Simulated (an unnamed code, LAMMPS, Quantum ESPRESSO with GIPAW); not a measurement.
# Melt-quench, DFT and GIPAW on a model aluminophosphate glass, part 3 of 3

LAMMPS, the unnamed code and Quantum ESPRESSO with GIPAW; PBEsol.

So far. Step 3 (Electric field gradients): The largest coupling is 14.9 MHz, on Al13 (Al[5]).

## Step 5: Shieldings

Level of this step: DFT, PBEsol, plane-wave PAW (pslibrary 1.0.0 recipes), scalar-relativistic, GIPAW shieldings (Quantum ESPRESSO with GIPAW).

A weak, long-wave magnetic field induces currents, and the field that they make at each nucleus is its shielding.

nmr.in reads:

```
&inputgipaw
  job = 'nmr'
  prefix = 'x'
  tmp_dir = './tmp/'
  restart_mode = 'from_scratch'
  verbosity = 'low'
  q_gipaw = 0.01
  spline_ps = .true.
  conv_threshold = 1.0d-12
  use_nmr_macroscopic_shape = .false.
  pawproj(1) = .true.
  pawproj(2) = .true.
  pawproj(3) = .true.
  pawproj(4) = .true.
/
```

Run with:

```console
mpirun -np 4 gipaw.x -in nmr.in > nmr.out
```

What it wrote:

```text
[banner, memory and clock lines left out]
[a note of our patched build left out]

     Parallelizing q-star over 1 images

     IMPORTANT: XC functional enforced from input :
     Exchange-correlation= PBESOL
                           (   1   4  10   8   0   0   0)
     Any further DFT definition will be discarded
     Please, verify this is what you really want

     Check: negative core charge=   -0.000003
[...]
projs nearly linearly dependent: l=0  n1,n2= 1, 2  s=  0.99168239
[...]
alpha_pv=     76.9173 eV

     spline_ps is .false., expect some extrapolation errors

     q-space interpolation up to    60.00 Rydberg

     GIPAW job: nmr
     NMR macroscopic correction: no
[...]
Computing the magnetic susceptibility     isolve=0    ethr=  0.1000E-11
     Starting from scratch
     k-point #    1 of     1      pool #  1

     End of magnetic susceptibility calculation

     f-sum rule (1st term):
          -267.7113          0.0567          0.1581
             0.0564       -267.7348          0.0837
             0.1555          0.0859       -267.7243

     f-sum rule (2nd term):
            -6.6877          0.0091         -0.0034
             0.0096         -6.6958          0.0155
            -0.0043          0.0167         -6.6802

     f-sum rule (should be  -274.3933):
          -274.3990          0.0658          0.1547
             0.0661       -274.4306          0.0992
             0.1512          0.1026       -274.4045

[... susceptibilities left out ...]
     Contributions to the NMR chemical shifts: -------------------------------

     Macroscopic shape contribution in ppm:                    0.00
             0.0000          0.0000          0.0000
             0.0000          0.0000          0.0000
             0.0000          0.0000          0.0000

     Core contribution in ppm:

     Atom  1  P   pos: (  0.502061  1.019441  0.570107)  core sigma:         907.87
     Atom  2  P   pos: (  0.528584  0.221596  0.096478)  core sigma:         907.87
     Atom  3  P   pos: (  0.350009  0.482985  0.567305)  core sigma:         907.87
     Atom  4  P   pos: (  0.130526  0.907966  0.114329)  core sigma:         907.87
     Atom  5  P   pos: (  0.946073  0.338338  0.485488)  core sigma:         907.87
     Atom  6  P   pos: (  0.552861  0.749683  1.013289)  core sigma:         907.87
     Atom  7  P   pos: (  1.044865  0.468606  0.983266)  core sigma:         907.87
     Atom  8  P   pos: (  0.726578  0.786667  0.453215)  core sigma:         907.87
     Atom  9  Al  pos: (  0.740532  0.477048  0.218942)  core sigma:         765.91
     Atom 10  Al  pos: (  0.271019  0.586950  0.204209)  core sigma:         765.91
     Atom 11  Al  pos: (  0.776192  0.991864  0.169921)  core sigma:         765.91
     Atom 12  Al  pos: (  1.018788  0.677270  0.665623)  core sigma:         765.91
     Atom 13  Al  pos: (  0.270793  0.817764  0.777077)  core sigma:         765.91
     Atom 14  Al  pos: (  0.233753  0.101870  0.290015)  core sigma:         765.91
     Atom 15  Ca  pos: (  0.894156  1.079900  0.753171)  core sigma:        1264.01
     Atom 16  Ca  pos: (  0.704350  0.454709  0.766362)  core sigma:        1264.01
     Atom 17  Ca  pos: (  0.295243  0.146766  0.828506)  core sigma:        1264.01
     Atom 18  O   pos: (  0.546310  0.267500  0.908793)  core sigma:         270.50
     Atom 19  O   pos: (  0.211688  0.466837  0.040593)  core sigma:         270.50
     Atom 20  O   pos: (  0.810111  0.930068  0.369749)  core sigma:         270.50
     Atom 21  O   pos: (  0.644789  0.886252  0.045086)  core sigma:         270.50
     Atom 22  O   pos: (  0.796909  0.343060  0.378941)  core sigma:         270.50
[...]
Atom 49  O   pos: (  0.711912  0.653975  0.333401)  core sigma:         270.50

     Bare contribution in ppm:

     Atom  1  P   pos: (  0.502061  1.019441  0.570107)  bare sigma:         -40.28
[...]
Atom 25  O   pos: (  0.181053  1.024198  0.245347)  Total sigma:         174.38
[...]
O      25    anisotropy:     84.73    eta:    0.1600
[...]
Atom 26  O   pos: (  0.807260  0.747474  0.611867)  Total sigma:         146.63
[...]
O      26    anisotropy:     41.88    eta:    0.2611
[...]
Atom 27  O   pos: (  0.438494  0.704344  0.158711)  Total sigma:         158.29
[...]
O      27    anisotropy:     67.77    eta:    0.3417
[...]
Atom 28  O   pos: (  1.070300  0.295342  0.936648)  Total sigma:          90.57
[...]
O      28    anisotropy:     95.80    eta:    0.0956
[...]
Atom 29  O   pos: (  0.954181  1.006108  0.054263)  Total sigma:         157.08
[...]
O      29    anisotropy:     73.42    eta:    0.4062
[...]
Atom 30  O   pos: (  0.352778  0.160690  0.120882)  Total sigma:         154.72
[...]
O      30    anisotropy:     39.10    eta:    0.7318
[...]
Atom 31  O   pos: (  0.932903  0.457029  0.130896)  Total sigma:         151.51
[...]
O      31    anisotropy:     68.09    eta:    0.2903
[...]
Atom 32  O   pos: (  0.299506  0.324096  0.637953)  Total sigma:          95.12
[...]
O      32    anisotropy:    154.72    eta:    0.0464
[...]
Atom 33  O   pos: (  0.525880  0.519062  0.589247)  Total sigma:          87.73
[...]
O      33    anisotropy:    124.07    eta:    0.1632
[...]
Atom 34  O   pos: (  0.548871  0.847935  0.494187)  Total sigma:         109.25
[...]
O      34    anisotropy:     77.24    eta:    0.2462
[...]
Atom 35  O   pos: (  0.649705  0.098306  0.158231)  Total sigma:         164.36
[...]
O      35    anisotropy:     85.99    eta:    0.1375
[...]
Atom 36  O   pos: (  0.061639  0.821348  0.735051)  Total sigma:         100.34
[...]
O      36    anisotropy:    167.65    eta:    0.3000
[...]
Atom 37  O   pos: (  0.899248  0.243864  0.637909)  Total sigma:          97.26
[...]
O      37    anisotropy:    111.76    eta:    0.2594
[...]
Atom 38  O   pos: (  0.550903  0.375391  0.191707)  Total sigma:         145.33
[...]
O      38    anisotropy:     29.83    eta:    0.7708
[...]
Atom 39  O   pos: (  0.675741  0.612215  1.009927)  Total sigma:         117.48
[...]
O      39    anisotropy:     56.25    eta:    0.1014
[...]
Atom 40  O   pos: (  0.347229  0.989612  0.667384)  Total sigma:         148.57
[...]
O      40    anisotropy:     73.94    eta:    0.1774
[...]
Atom 41  O   pos: (  0.237843  0.950440  0.961511)  Total sigma:         137.70
[...]
O      41    anisotropy:     55.87    eta:    0.1998
[...]
Atom 42  O   pos: (  0.991112  0.512803  0.527968)  Total sigma:         145.70
[...]
O      42    anisotropy:    -43.93    eta:    0.9698
[...]
Atom 43  O   pos: (  0.297111  0.497355  0.388750)  Total sigma:         179.33
[...]
O      43    anisotropy:     94.44    eta:    0.2648
[...]
Atom 44  O   pos: (  0.579153 -0.003617  0.647726)  Total sigma:         125.08
[...]
O      44    anisotropy:    112.81    eta:    0.1710
[...]
Atom 45  O   pos: (  0.967891  0.564193  0.841804)  Total sigma:         147.46
[...]
O      45    anisotropy:     57.60    eta:    0.5232
[...]
Atom 46  O   pos: (  0.089698  0.202091  0.399906)  Total sigma:         180.67
[...]
O      46    anisotropy:     97.23    eta:    0.1509
[...]
Atom 47  O   pos: (  0.247502  0.622606  0.654145)  Total sigma:         142.80
[...]
O      47    anisotropy:    127.97    eta:    0.1567
[...]
Atom 48  O   pos: (  0.400110  0.040480  0.404939)  Total sigma:         164.27
[...]
O      48    anisotropy:     93.08    eta:    0.2961
[...]
Atom 49  O   pos: (  0.711912  0.653975  0.333401)  Total sigma:         161.53
[...]
O      49    anisotropy:     63.93    eta:    0.2293
[...]
```

This build of gipaw.x prints that it isn't audited and that its numbers are no references by themselves.

The f-sum rule, a check on cutoff and mesh, is missed by at most 0.037 electrons on its diagonal, or 7.6e-4 an atom. Its off-diagonal terms don't vanish on a single k-point.

## Step 6: Sites, surroundings and shifts

To read the numbers as a spectroscopist would, each atom is sorted by its first and second neighbours.

The shieldings hold no macroscopic shape term. Neighbours count within bond cut-offs, each next neighbour once, also across a shared edge; Qn counts bridges to any network cation, and angles are those at anions between two network cations; modifiers count anions within a fixed reach (Li 2.6, Na and Ca 3.0, Sr 3.2, Ba 3.4, K 3.45 Å to O), and bonds to H stay out of an anion's mean; (×n) marks like atoms. Qn is a tetrahedron with n bridging anions; a number in brackets is a coordination number. C_Q is for 27Al, 17O and 43Ca.

```
atom      surroundings                                                  further  mean bond (Å)  bridge angle (°)  σ_iso (ppm)  span (ppm)  C_Q (MHz)   η_Q
  P1                Q3                                           next 2 Al, 1 P          1.546               134        298.0       157.6          -     -
  P2                Q3                                                next 3 Al          1.540               135        289.0        64.7          -     -
  P3                Q2                       next 3 Al (an anion bridges three)          1.550               157        302.0       148.7          -     -
  P4                Q4                                                next 4 Al          1.543               135        289.2        42.5          -     -
  P5                Q3                                                next 3 Al          1.544               153        300.9        50.9          -     -
  P6                Q4                                                next 4 Al          1.540               135        291.1        34.6          -     -
  P7                Q3                                                next 3 Al          1.542               143        298.6        98.6          -     -
  P8                Q4                                           next 3 Al, 1 P          1.544               137        303.2       122.3          -     -
 Al9             Al[5]                                                 next 5 P          1.832               139        531.2        47.1       3.86  0.63
Al10             Al[4]                                                 next 4 P          1.758               140        511.8        53.9       7.82  0.86
Al11             Al[4]                                                 next 4 P          1.753               136        498.9        13.4       2.41  0.10
Al12             Al[5]  next 1 Al, 4 P (an anion bridges three) (a shared edge)          1.843               133        521.3        61.8     -13.05  0.24
Al13             Al[5]  next 1 Al, 4 P (an anion bridges three) (a shared edge)          1.854               127        520.6        78.4     -14.92  0.33
Al14             Al[4]                                                 next 4 P          1.758               151        519.7        40.2      -8.61  0.87
Ca15             Ca[4]                                                        -          2.319                 -         1090         204       6.00  0.66
Ca16             Ca[6]                                                        -          2.492                 -         1091         103       3.50  0.31
Ca17             Ca[6]                                                        -          2.422                 -         1093          58       2.65  0.72
 O18  non-bridging P-O                                                near 2 Ca          1.538                 -         94.0           -      -4.94  0.39
 O19   bridging Al-O-P                                                        -          1.663               133        166.9           -      -6.46  0.31
 O20   bridging Al-O-P                                                        -          1.660               125        158.5           -      -5.97  0.40
 O21   bridging Al-O-P                                                        -          1.654               145        178.2           -      -6.53  0.27
 O22   bridging Al-O-P                                                        -          1.668               131        141.3           -      -6.12  0.15
 O23   bridging Al-O-P                                                        -          1.662               131        154.9           -      -6.47  0.27
 O24   bridging Al-O-P                                                        -          1.675               138        154.9           -      -6.39  0.19
 O25   bridging Al-O-P                                                        -          1.633               152        174.4           -      -6.69  0.06
 O26   bridging Al-O-P                                                near 1 Ca          1.718               133        146.6           -      -6.00  0.23
 O27   bridging Al-O-P                                                        -          1.641               138        158.3           -      -6.30  0.30
 O28  non-bridging P-O                                                near 1 Ca          1.513                 -         90.6           -      -5.26  0.20
 O29   bridging Al-O-P                                                near 1 Ca          1.675               127        157.1           -      -6.01  0.62
 O30   bridging Al-O-P                                                near 1 Ca          1.681               135        154.7           -      -6.32  0.43
 O31   bridging Al-O-P                                                        -          1.652               154        151.5           -      -6.49  0.38
 O32  non-bridging P-O                                                near 1 Ca          1.512                 -         95.1           -      -5.61  0.18
 O33  non-bridging P-O                                                near 1 Ca          1.510                 -         87.7           -      -5.42  0.07
 O34    bridging P-O-P                                                        -          1.610               126        109.3           -      -8.34  0.52
 O35   bridging Al-O-P                                                        -          1.624               146        164.4           -      -6.42  0.17
 O36  bridging Al-O-Al                                                near 1 Ca          1.788               103        100.3           -       1.71  0.53
 O37  non-bridging P-O                                                near 2 Ca          1.548                 -         97.3           -      -5.56  0.49
 O38   bridging Al-O-P                                                        -          1.666               125        145.3           -      -5.68  0.72
 O39   bridging Al-O-P                                                near 1 Ca          1.768               120        117.5           -      -5.66  0.64
 O40   bridging Al-O-P                                                near 1 Ca          1.683               133        148.6           -      -5.81  0.59
 O41   bridging Al-O-P                                                near 1 Ca          1.729               132        137.7           -      -6.01  0.50
 O42   bridging Al-O-P                                                        -          1.676               153        145.7           -      -7.10  0.20
 O43   bridging Al-O-P                                                        -          1.643               157        179.3           -      -7.38  0.17
 O44  non-bridging P-O                                                near 1 Ca          1.501                 -        125.1           -      -5.27  0.31
 O45   bridging Al-O-P                                                near 1 Ca          1.681               142        147.5           -      -6.40  0.52
 O46   bridging Al-O-P                                                        -          1.639               174        180.7           -      -7.67  0.18
 O47    O on 3 (AlAlP)                                                        -          1.818                 -        142.8           -      -5.72  0.66
 O48   bridging Al-O-P                                                        -          1.643               142        164.3           -      -6.49  0.07
 O49   bridging Al-O-P                                                        -          1.637               165        161.5           -      -6.98  0.12
```

Gathered by surroundings (P_Q = |C_Q| (1 + η²/3)^½):

```
nucleus      surroundings  atoms  scale  mean (ppm)     range (ppm)  mean P_Q (MHz)
    31P                Q4      3  σ_iso       294.5  289.2 to 303.2               -
    31P                Q3      4  σ_iso       296.6  289.0 to 300.9               -
    31P                Q2      1  σ_iso       302.0               -               -
   27Al             Al[4]      3  σ_iso       510.2  498.9 to 519.7            6.93
   27Al             Al[5]      3  σ_iso       524.3  520.6 to 531.2           10.82
    17O  non-bridging P-O      6  σ_iso        98.3   87.7 to 125.1            5.43
    17O  bridging Al-O-Al      1  σ_iso       100.3               -            1.79
    17O    bridging P-O-P      1  σ_iso       109.3               -            8.71
    17O    O on 3 (AlAlP)      1  σ_iso       142.8               -            6.13
    17O   bridging Al-O-P     23  σ_iso       156.1  117.5 to 180.7            6.55
   43Ca             Ca[4]      1  σ_iso        1090               -            6.42
   43Ca             Ca[6]      2  σ_iso        1092    1091 to 1093            3.22
```

## Step 7: Summary of results

```json
{
 "non-bridging anions per network cation": "0.43",
 "31P in Q4": "3 atoms, mean σ_iso 294.5 ppm",
 "31P in Q3": "4 atoms, mean σ_iso 296.6 ppm",
 "31P in Q2": "1 atom, mean σ_iso 302.0 ppm",
 "27Al, Al with 4 neighbours": "3 atoms, mean σ_iso 510.2 ppm, mean P_Q 6.93 MHz",
 "27Al, Al with 5 neighbours": "3 atoms, mean σ_iso 524.3 ppm, mean P_Q 10.82 MHz",
 "17O, non-bridging P-O": "6 atoms, mean σ_iso 98.3 ppm, mean P_Q 5.43 MHz",
 "17O, bridging Al-O-Al": "1 atom, mean σ_iso 100.3 ppm, mean P_Q 1.79 MHz",
 "17O, bridging P-O-P": "1 atom, mean σ_iso 109.3 ppm, mean P_Q 8.71 MHz",
 "17O, O on 3 (AlAlP)": "1 atom, mean σ_iso 142.8 ppm, mean P_Q 6.13 MHz",
 "17O, bridging Al-O-P": "23 atoms, mean σ_iso 156.1 ppm, mean P_Q 6.55 MHz",
 "43Ca, Ca with 4 neighbours": "1 atom, mean σ_iso 1090 ppm, mean P_Q 6.42 MHz",
 "43Ca, Ca with 6 neighbours": "2 atoms, mean σ_iso 1092 ppm, mean P_Q 3.22 MHz"
}
```

**Reading.** The 49 atoms fall into 12 classes of surroundings; 31P covers σ_iso 289.0 to 303.2 ppm over Q4, Q3 and Q2. The mean 31P shift (read from the shieldings) doesn't fall clearly at every step from Q2 to Q4 here (+5.4 and +2.1 ppm per bridge), as the usual order would have it; the next neighbours differ from site to site, which moves the shift too. Higher coordination shields Al: the mean shift (read from the shieldings) drops by 14 ppm for each further neighbour. Non-bridging oxygens have smaller couplings than bridging ones (mean P_Q 5.4 against 6.4 MHz), as their bonds to the modifiers are more ionic. Over the 23 sites of class bridging Al-O-P, σ_iso falls with the mean bond length, by 3.6 ppm for each 0.01 Å (correlation -0.81). The cell shrank by 3.2 % in volume. Not shown: 1 further run without a result: gipaw.x (a loose SCF threshold) reached its time limit. A cell this small, quenched at 20 K/ps, samples local units but gives no reliable shares of them. Strain and the lack of motion tend to raise the couplings of tetrahedral and modifier sites above measured ones. In tests on four oxide crystals this set-up gave field gradients 4 to 9 % above those of a second PAW code at oxygen, and 6 % below at Al in corundum. Semilocal functionals place the empty d states of Ca too low, which deshields neighbouring O and F too much. The response used a single k-point, (¼, ¼, ¼). In tests on three oxide cells of about 25 atoms that left errors of 1 to 3.5 ppm on Si and Al, under 1 ppm on B, Li and H and 5 to 12 ppm on O (r.m.s., against a shifted 2×2×2 mesh); other nuclei were not tested. Spans missed by up to 10 ppm on Si and Al and by tens of ppm on O, so none are given for anions.

[Banner, clock, file and message-heading lines were taken out of the pw.x and gipaw.x logs.]

[Logs are printed without paths, hosts, clocks, repeated set-up lines and the standing remarks that a program may print on its own settings, such as how far it seeks lower states.]

[Hosts, paths, dates, database ids (printed as entryN), source tags and the programs' standing remarks are cut or masked in the printed files.]

[Where a shifted k mesh is named, it is that of the shielding runs; field gradients and relaxations by the unnamed code can have run on the unshifted mesh.]

[This study's Quantum ESPRESSO runs used a patched development version (8.0dev).]
